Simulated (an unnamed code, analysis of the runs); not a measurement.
## linear Tl chain: one bond drawn out

Aim: how does the conductance of a linear Tl chain fall as one bond is opened?

Main program and level: unnamed code; DFT PBE, plane waves, PAW; relaxation of a chain's period, in the first sound run; inputs show where later runs differ.

Most raw output is cut from this account.

## (1) Set-up

The cell holds 1 atom: 1 Tl. Cell: a = 7.500 Å, b = 7.500 Å, c = 2.697 Å, α = 90.0°, β = 90.0°, γ = 90.0°. Vacuum lies along a and b. The structure's axis is c.

## (2) The relaxed wire

Band widths follow the bond lengths, so the chain is relaxed first. The atoms and the third cell vector are free; the box across stays fixed as vacuum. Moments are seeded so that a magnetic state can form if it lies lower. A Fermi-Dirac smearing is set since the result may be a metal. The pressure printed is a third of the stress's trace over the whole box, vacuum included; only the stress along the axis is relaxed.

Contents of input.yaml:

```yaml
crystal:
  lattice:
    - [7.5, 0.0, 0.0]
    - [0.0, 7.5, 0.0]
    - [0.0, 0.0, 2.697]
  atoms:
    - { symbol: Tl, position: [0.5, 0.5, 0.0], spin: 0.5 }
magnetization:
  spin_polarized: true
kpoints:
  mp_grid: { grid: [1, 1, 30] }
scf:
  occupations: { method: fermi_dirac, width: 0.05 }
hamiltonian:
  xc: pbe
relax:
  cell: { fix: [a, b, alpha, beta, gamma] }
  max_steps: 60
```

The run is started by

```sh
$ dft run input.yaml --threads 4 --pin off --max-ram 8192MiB --backend cpu --events-out ev --progress --plain --runs-dir out
```

Run time: 11 s. Hardware: 4 threads of Intel Xeon Platinum 8488C (Sapphire Rapids), shared host; peak memory 0.55 GiB; 21 s of CPU time.

The steps of the relaxation:

```tsv
step	energy less that of the first step (eV)	largest force component (eV/Å)	pressure (GPa)	volume (Å³)
1	0.0000	0.0000	1.33	151.71
2	-0.1175	0.0000	0.83	159.14
3	-0.1815	0.0000	0.33	166.54
4	-0.1880	0.0000	0.15	169.65
5	-0.1882	0.0000	0.13	170.26
6*	-0.1892	0.0000	0.13	170.26
```

Relaxation steps marked * repeat the geometry before them on a plane-wave basis chosen anew for their cell, so energy and pressure can jump there.

```tsv
cell as run	before	after	change
c (Å)	2.697	3.027	+12.2 %
```

The relaxed structure:

```cif
data_structure
_symmetry_space_group_name_H-M 'P 1'
_symmetry_Int_Tables_number 1
_cell_length_a 7.5000
_cell_length_b 7.5000
_cell_length_c 3.0269
_cell_angle_alpha 90.000
_cell_angle_beta 90.000
_cell_angle_gamma 90.000
_cell_volume 170.26
loop_
_atom_site_label
_atom_site_type_symbol
_atom_site_fract_x
_atom_site_fract_y
_atom_site_fract_z
_atom_site_occupancy
Tl1 Tl 0.50000 0.50000 0.00000 1
```

This step gave:

```yaml
energy_at_zero_smearing: -11443.0983 eV
cell_length_along_the_wire: 3.027 Å
```

The cell's length comes to 3.027 Å with no moment. That is +12 % against the start, more than a small adjustment.

The cell grew by 12.2 % in its periodic edges.

## (3) The perfect wire

This step: DFT PBE, plane waves, PAW; channels and complex bands of a perfect chain (unnamed code).

At the relaxed period the Bloch states of the perfect chain are found at each energy: those that move forward count the open channels, and those that decay describe how a disturbance dies away inside the wire itself. An energy step of 0.035 eV is under the 0.039 eV that the program asks for its thermal average at 300 K.

Contents of input.yaml:

```yaml
crystal:
  lattice:
    - [7.5, 0.0, 0.0]
    - [0.0, 7.5, 0.0]
    - [0.0, 0.0, 3.0269014336]
  atoms:
    - { symbol: Tl, position: [0.5, 0.5, 0.0] }
kpoints:
  mp_grid: { grid: [1, 1, 27] }
scf:
  occupations: { method: fermi_dirac, width: 0.05 }
hamiltonian:
  xc: pbe
output:
  transmission:
    e_range: [-2, 2]
    de: 0.035
    kmesh: [1, 1]
    reduced_basis: true
    leads: [[0, 0]]
```

Run time: 6 s. Hardware: 4 threads; peak memory 0.55 GiB.

This step gave:

| Property | Result |
| --- | --- |
| energy at zero smearing | -11443.0907 eV |
| channels at the energy nearest the Fermi level, one spin | 3 |
| conductance of the lead as this run defines it | 2.993 G₀ |
| band gap | 0 eV |

Table of open channels of the lead, one spin by energy, zero at the Fermi level:

```tsv
energy (eV)	open channels of the lead, one spin
-1.300	0
-1.195	1
-1.090	1
-0.985	1
-0.915	1
-0.810	1
-0.705	1
-0.600	1
-0.495	1
-0.390	1
-0.285	1
-0.215	1
-0.110	3
-0.005	3
0.100	3
0.205	3
0.310	3
0.415	3
0.485	3
0.590	3
0.695	3
0.800	3
0.905	3
1.010	3
1.115	3
1.185	3
1.290	3
1.395	3
1.500	3
1.605	3
1.710	3
1.815	3
1.885	3
```

The slowest values at each energy, most degenerate partners merged, listed up to 1.5 1/Å. Table of Im kz of the slowest decaying states by energy, zero at the Fermi level:

```tsv
energy (eV)	decay 1 (Å⁻¹)	decay 2 (Å⁻¹)	decay 3 (Å⁻¹)	decay 4 (Å⁻¹)
-2.0000	0.113	0.592	1.05	1.23
-1.7550	0.0986	0.555	1.02	1.20
-1.5100	0.0757	0.515	0.987	1.17
-1.2650	0.0299	0.470	0.952	1.14
-0.9850	0.41	0.910	1.11	1.21
-0.7400	0.347	0.873	1.08	1.19
-0.4950	0.268	0.833	1.05	1.17
-0.2500	0.146	0.792	1.01	1.15
-0.0050	0.749	0.980	1.13	1.23
0.2400	0.702	0.946	1.10	1.21
0.4850	0.653	0.910	1.08	1.18
0.7650	0.592	0.867	1.05	1.14
1.0100	0.532	0.828	1.02	1.11
1.2550	0.466	0.786	0.995	1.08
1.5000	0.388	0.743	0.967	1.05
1.7450	0.290	0.697	0.938	1.01
```

By hand: the program gives 4.1231 × 10^14 S/m² over the cell's cross-section of 56.25 Å² = 5.625 × 10^-19 m², so one cell conducts 2.319 × 10^-4 S. Divided by G0 = 2e²/h = 7.748 × 10^-5 S this is 2.99 G0, a resistance of 4.31 kΩ.

At the computed energy nearest the Fermi level there are 3 channels a spin, and the thermal average gives 2.99 G₀.

## (4) Transmission, stretch of the bond -0.2 Å, k-mesh 1×1×4

This step: DFT PBE, plane waves, PAW; transmission of a junction in a chain (unnamed code).

System of this step: linear Tl chain. The cell holds 12 atoms: 12 Tl. Its edges and angles: a = 7.500 Å, b = 7.500 Å, c = 36.123 Å, α = 90.0°, β = 90.0°, γ = 90.0°. Vacuum lies along a and b. The structure's axis is c.

The cell is now read as a scatterer between two semi-infinite leads, named by two sites one period apart. The scattering states in its self-consistent potential are matched to the leads' states at each energy. One point across is taken, as for a wire in vacuum.

Contents of input.yaml:

```yaml
crystal:
  lattice:
    - [7.5, 0.0, 0.0]
    - [0.0, 7.5, 0.0]
    - [0.0, 0.0, 36.1228172029]
  atoms:
    - { symbol: Tl, position: [0.5, 0.5, 0.0] }
    - { symbol: Tl, position: [0.5, 0.5, 0.083794722] }
    - { symbol: Tl, position: [0.5, 0.5, 0.167589444] }
    - { symbol: Tl, position: [0.5, 0.5, 0.251384167] }
    - { symbol: Tl, position: [0.5, 0.5, 0.335178889] }
    - { symbol: Tl, position: [0.5, 0.5, 0.418973611] }
    - { symbol: Tl, position: [0.5, 0.5, 0.497231667] }
    - { symbol: Tl, position: [0.5, 0.5, 0.581026389] }
    - { symbol: Tl, position: [0.5, 0.5, 0.664821111] }
    - { symbol: Tl, position: [0.5, 0.5, 0.748615833] }
    - { symbol: Tl, position: [0.5, 0.5, 0.832410556] }
    - { symbol: Tl, position: [0.5, 0.5, 0.916205278] }
kpoints:
  mp_grid: { grid: [1, 1, 4] }
scf:
  occupations: { method: fermi_dirac, width: 0.05 }
hamiltonian:
  xc: pbe
output:
  transmission:
    e_range: [-2, 2]
    de: 0.035
    kmesh: [1, 1]
    reduced_basis: true
    leads: [[11, 0]]
  dos: { projected: true, e_range: [-4, 3] }
  write_potential: true
  write_density: true
  volumetric_format: npy
```

The job ended after 37 s (4 threads; peak memory 3.1 GiB).

Numbers from this step:

```yaml
energy_at_zero_smearing: -137317.1023 eV
transmission_at_the_energy_nearest_the_fermi_level_one_spin: 2.980
step_of_the_lead_s_hamiltonian: 0.1 meV
conductance_of_the_lead_as_this_run_defines_it: 2.991 G₀
conductance_of_the_junction: 2.965 G₀
```

Transmission, one spin against energy, zero at the Fermi level:

```tsv
energy (eV)	transmission, one spin
-2.00	0
-1.90	0
-1.79	0
-1.69	0
-1.58	0
-1.48	0
-1.37	0
-1.23	0
-1.12	0.999
-1.02	0.999
-0.92	0.999
-0.81	0.999
-0.70	0.999
-0.60	0.999
-0.49	0.999
-0.39	0.998
-0.28	0.998
-0.18	0.998
-0.07	2.97
-0.01	2.98
0.07	2.97
0.17	2.95
0.28	2.93
0.38	2.92
0.48	2.92
0.59	2.92
0.69	2.92
0.80	2.92
0.91	2.93
1.01	2.93
1.11	2.93
1.22	2.93
1.36	2.94
1.47	2.94
1.57	2.94
1.68	2.94
1.78	2.94
1.89	2.93
1.99	2.93
```

Table of open channels of the lead, one spin by energy, zero at the Fermi level:

```tsv
energy (eV)	open channels of the lead, one spin
-2.00	0
-1.90	0
-1.79	0
-1.69	0
-1.58	0
-1.48	0
-1.37	0
-1.23	0
-1.12	1
-1.02	1
-0.92	1
-0.81	1
-0.70	1
-0.60	1
-0.49	1
-0.39	1
-0.28	1
-0.18	1
-0.07	3
-0.01	3
0.07	3
0.17	3
0.28	3
0.38	3
0.48	3
0.59	3
0.69	3
0.80	3
0.91	3
1.01	3
1.11	3
1.22	3
1.36	3
1.47	3
1.57	3
1.68	3
1.78	3
1.89	3
1.99	3
```

Projected DOS an atom over height of the atomic layer and energy from the Fermi level. Layers: Tl Tl Tl Tl Tl Tl Tl Tl Tl Tl Tl Tl (hydrogen named only where alone); broadened by a Gaussian of 0.15 eV, since few k-points sample the long cell.

Ten even steps from '0' (0.00 states/eV) to '9' (2.24 states/eV), each cell a mean:
```
343533534344
453533535444
454544545455
645544554655
667666676677
999899899999
999899899999
222233222222
111111111111
111111111111
111111111111
000000000000
000000000000
000000000000
000000000000
000000000000
000000000000
000000000000
000000000000
000000000000
000011000000
112233221111
```
Columns: height of the atomic layer (Å) from 3.03 to 36.1; rows upwards: energy from the Fermi level (eV) from -3.98 to 1.47.

By hand: the program gives 4.0838 × 10^14 S/m² over the cell's cross-section of 56.25 Å² = 5.625 × 10^-19 m², so one cell conducts 2.297 × 10^-4 S. Divided by G0 = 2e²/h = 7.748 × 10^-5 S this is 2.96 G0, a resistance of 4.35 kΩ.

The conductance is 2.96 G₀, with 3 channels a spin open in the lead. The lead's Hamiltonian steps by 0.1 meV, which the program lets pass, though it counts in the error estimate.

## (5) Transmission, stretch of the bond 0.3 Å, k-mesh 1×1×4

The bond is now opened by 0.3 Å, the other bonds kept.

The cell differs from the one that the last finished run ended in (c 36.123 → 36.623 Å).

input.yaml, the sections that differ from step 4:

```yaml
crystal:
  lattice:
    - [7.5, 0.0, 0.0]
    - [0.0, 7.5, 0.0]
    - [0.0, 0.0, 36.6228172029]
  atoms:
    - { symbol: Tl, position: [0.5, 0.5, 0.0] }
    - { symbol: Tl, position: [0.5, 0.5, 0.082650699] }
    - { symbol: Tl, position: [0.5, 0.5, 0.165301398] }
    - { symbol: Tl, position: [0.5, 0.5, 0.247952096] }
    - { symbol: Tl, position: [0.5, 0.5, 0.330602795] }
    - { symbol: Tl, position: [0.5, 0.5, 0.413253494] }
    - { symbol: Tl, position: [0.5, 0.5, 0.504095807] }
    - { symbol: Tl, position: [0.5, 0.5, 0.586746506] }
    - { symbol: Tl, position: [0.5, 0.5, 0.669397205] }
    - { symbol: Tl, position: [0.5, 0.5, 0.752047904] }
    - { symbol: Tl, position: [0.5, 0.5, 0.834698602] }
    - { symbol: Tl, position: [0.5, 0.5, 0.917349301] }
# kpoints, scf, hamiltonian, output: as in step 4
```

It took 26 s on 4 threads; peak memory 3.1 GiB.

Numbers from this step:

* energy at zero smearing: -137317.1405 eV
* transmission at the energy nearest the Fermi level, one spin: 2.943
* step of the lead's Hamiltonian: 0.4 meV
* conductance of the lead as this run defines it: 2.993 G₀
* conductance of the junction: 2.923 G₀

The transmission, one spin by energy, zero at the Fermi level:

```tsv
energy (eV)	transmission, one spin
-2.000	0
-1.895	0
-1.790	0
-1.685	0
-1.615	0
-1.510	0
-1.405	0
-1.300	0
-1.195	0.892
-1.090	0.979
-0.985	0.987
-0.915	0.988
-0.810	0.990
-0.705	0.990
-0.600	0.991
-0.495	0.991
-0.390	0.990
-0.285	0.990
-0.215	0.990
-0.110	2.77
-0.005	2.94
0.100	2.92
0.205	2.87
0.310	2.83
0.415	2.81
0.485	2.81
0.590	2.81
0.695	2.81
0.800	2.82
0.905	2.83
1.010	2.83
1.115	2.84
1.185	2.84
1.290	2.84
1.395	2.84
1.500	2.84
1.605	2.84
1.710	2.84
1.815	2.83
1.885	2.82
```

Projected DOS an atom over height of the atomic layer and energy from the Fermi level. Layers: Tl Tl Tl Tl Tl Tl Tl Tl Tl Tl Tl Tl (hydrogen named only where alone); broadened by a Gaussian of 0.15 eV, since few k-points sample the long cell.

Ten even steps from '0' (0.00 states/eV) to '9' (2.48 states/eV), each cell a mean:
```
343434434343
343535535343
453535535354
545445544545
666566665666
888899998888
888887788888
222222222222
001111111100
111111111111
111111111111
000000000000
000000000000
000000000000
000000000000
000000000000
000000000000
000000000000
000000000000
000000000000
000000000000
111000000111
```
Columns: height of the atomic layer (Å) from 3.1e-9 to 33.6; rows upwards: energy from the Fermi level (eV) from -3.98 to 1.47.

The conductance is 2.92 G₀, with 3 channels a spin open in the lead. The conductance is 0.99 times that of the last run that gave one. The lead's Hamiltonian steps by 0.4 meV, which the program lets pass, though it counts in the error estimate.

## (6) Landauer integrals

This step: Landauer integrals over the computed T(E), interpolated linearly between its energies (analysis of the runs above).

Conductance and thermopower are moments of T(E) over the thermal window; sliding the window along E stands for a gate that leaves T(E) rigid.

Numbers from this step:

* conductance at 300 K, interpolated from T(E): 2.917 G₀
* thermopower at 300 K: -2.938 μV/K
* Lorenz number over L0: 0.9416

T(E) held rigid; rough near sharp steps of T(E). Conductance at 300 K against shift of the leads' level:

shift of the leads' level (eV), log10 conductance at 300 K (G₀) and a bar from the least value:
```
    -1.30       -1.5 
    -1.20       -0.2 ###################
    -1.10        0.0 #######################
    -1.00        0.0 #######################
    -0.90        0.0 #######################
    -0.80        0.0 #######################
    -0.70        0.0 #######################
    -0.60        0.0 #######################
    -0.50        0.0 #######################
    -0.40        0.0 #######################
    -0.30        0.0 #######################
    -0.20        0.0 ########################
    -0.10        0.4 #############################
     0.00        0.5 ##############################
     0.10        0.5 ##############################
     0.25        0.5 ##############################
     0.35        0.5 ##############################
     0.45        0.4 ##############################
     0.55        0.4 ##############################
     0.65        0.4 ##############################
     0.75        0.4 ##############################
     0.85        0.5 ##############################
     0.95        0.5 ##############################
     1.05        0.5 ##############################
     1.15        0.5 ##############################
     1.25        0.5 ##############################
     1.35        0.5 ##############################
     1.45        0.5 ##############################
     1.55        0.5 ##############################
     1.65        0.5 ##############################
```

T(E) held rigid; rough near sharp steps of T(E). Table of thermopower at 300 K by shift of the leads' level:

```tsv
shift of the leads' level (eV)	thermopower at 300 K (μV/K)
-1.30	-370
-1.20	-94.4
-1.15	-30.5
-1.05	-2.11
-1.00	-0.658
-0.90	-0.150
-0.80	-0.0639
-0.75	-0.0418
-0.65	-0.0135
-0.60	-0.00392
-0.50	0.0101
-0.40	-0.0187
-0.35	-0.259
-0.25	-8.15
-0.20	-32.3
-0.10	-40.3
0.00	-2.94
0.05	-0.0339
0.15	1.02
0.20	1.03
0.30	0.753
0.35	0.562
0.45	0.212
0.55	-0.0210
0.60	-0.0913
0.70	-0.161
0.75	-0.172
0.85	-0.166
0.95	-0.145
1.00	-0.133
1.10	-0.108
1.15	-0.0949
1.25	-0.0675
1.35	-0.0352
1.40	-0.0164
1.50	0.0270
1.55	0.0516
1.65	0.106
```

The two levels move by half the bias each and T(E) is held rigid. The current from the zero-bias T(E) by bias:

```tsv
bias (V)	current from the zero-bias T(E) (μA)
0.000	0
0.100	22.5
0.200	44.0
0.300	62.8
0.400	78.9
0.500	94.1
0.600	109
0.700	124
0.800	139
0.900	153
1.000	168
1.100	183
1.200	197
1.300	212
1.400	227
1.500	242
1.600	256
1.700	271
1.800	286
1.900	301
2.000	315
```

By hand, Mott's formula: S = −(π²k²T/3e) d ln T/dE, and π²k²T/3e = 7.33 μV/K × eV at 300 K. The computed T is 2.91 at -0.075 eV and 2.93 at +0.065 eV, so d ln T/dE ≈ 0.0522 per eV and S ≈ -0.383 μV/K, against -2.94 from the integrals.

The thermopower is -2.94 μV/K. The Lorenz ratio is 0.94, where the Wiedemann-Franz law gives 1. Moving the level by up to 0.1 eV either way gives -40 to 0.79 μV/K.

## (7) Transmission, stretch of the bond 0.7 Å, k-mesh 1×1×4

This step: DFT PBE, plane waves, PAW; transmission of a junction in a chain (unnamed code).

The bond is now opened by 0.7 Å, the other bonds kept.

The cell differs from the one that the last finished run ended in (c 36.623 → 37.023 Å).

input.yaml, the sections that differ from step 5:

```yaml
crystal:
  lattice:
    - [7.5, 0.0, 0.0]
    - [0.0, 7.5, 0.0]
    - [0.0, 0.0, 37.0228172029]
  atoms:
    - { symbol: Tl, position: [0.5, 0.5, 0.0] }
    - { symbol: Tl, position: [0.5, 0.5, 0.081757728] }
    - { symbol: Tl, position: [0.5, 0.5, 0.163515457] }
    - { symbol: Tl, position: [0.5, 0.5, 0.245273185] }
    - { symbol: Tl, position: [0.5, 0.5, 0.327030914] }
    - { symbol: Tl, position: [0.5, 0.5, 0.408788642] }
    - { symbol: Tl, position: [0.5, 0.5, 0.50945363] }
    - { symbol: Tl, position: [0.5, 0.5, 0.591211358] }
    - { symbol: Tl, position: [0.5, 0.5, 0.672969086] }
    - { symbol: Tl, position: [0.5, 0.5, 0.754726815] }
    - { symbol: Tl, position: [0.5, 0.5, 0.836484543] }
    - { symbol: Tl, position: [0.5, 0.5, 0.918242272] }
# kpoints, scf, hamiltonian, output: as in step 5
```

The job ended after 25 s (4 threads; peak memory 3.1 GiB; 90 s of CPU time).

The conductance is 2.59 G₀, with 3 channels a spin open in the lead. The conductance is 0.89 times that of the last run that gave one. The lead's Hamiltonian steps by 1.1 meV, which the program lets pass, though it counts in the error estimate.

## (8) Transmission between the leads, stretch of the bond 1.2 Å, k-mesh 1×1×4

The bond is now opened by 1.2 Å, the other bonds kept.

The cell differs from the one that the last finished run ended in (c 37.023 → 37.523 Å).

input.yaml, the sections that differ from step 7:

```yaml
crystal:
  lattice:
    - [7.5, 0.0, 0.0]
    - [0.0, 7.5, 0.0]
    - [0.0, 0.0, 37.5228172029]
  atoms:
    - { symbol: Tl, position: [0.5, 0.5, 0.0] }
    - { symbol: Tl, position: [0.5, 0.5, 0.080668288] }
    - { symbol: Tl, position: [0.5, 0.5, 0.161336576] }
    - { symbol: Tl, position: [0.5, 0.5, 0.242004865] }
    - { symbol: Tl, position: [0.5, 0.5, 0.322673153] }
    - { symbol: Tl, position: [0.5, 0.5, 0.403341441] }
    - { symbol: Tl, position: [0.5, 0.5, 0.515990271] }
    - { symbol: Tl, position: [0.5, 0.5, 0.596658559] }
    - { symbol: Tl, position: [0.5, 0.5, 0.677326847] }
    - { symbol: Tl, position: [0.5, 0.5, 0.757995135] }
    - { symbol: Tl, position: [0.5, 0.5, 0.838663424] }
    - { symbol: Tl, position: [0.5, 0.5, 0.919331712] }
# kpoints, scf, hamiltonian, output: as in step 7
```

Run time: 29 s. Hardware: 4 threads; peak memory 3.2 GiB; 1.7 min of CPU time.

The conductance is 1.83 G₀, with 3 channels a spin open in the lead. The conductance is 0.71 times that of the last run that gave one. The lead's Hamiltonian steps by 2.2 meV, which the program lets pass, though it counts in the error estimate.

(Part 1 of 2 ends here.)

[Logs are printed without paths, hosts, clocks, repeated set-up lines and the standing remarks that a program may print on its own settings, such as how far it seeks lower states.]

[Hosts, paths, dates, database ids (printed as entryN), source tags and the programs' standing remarks are cut or masked in the printed files.]
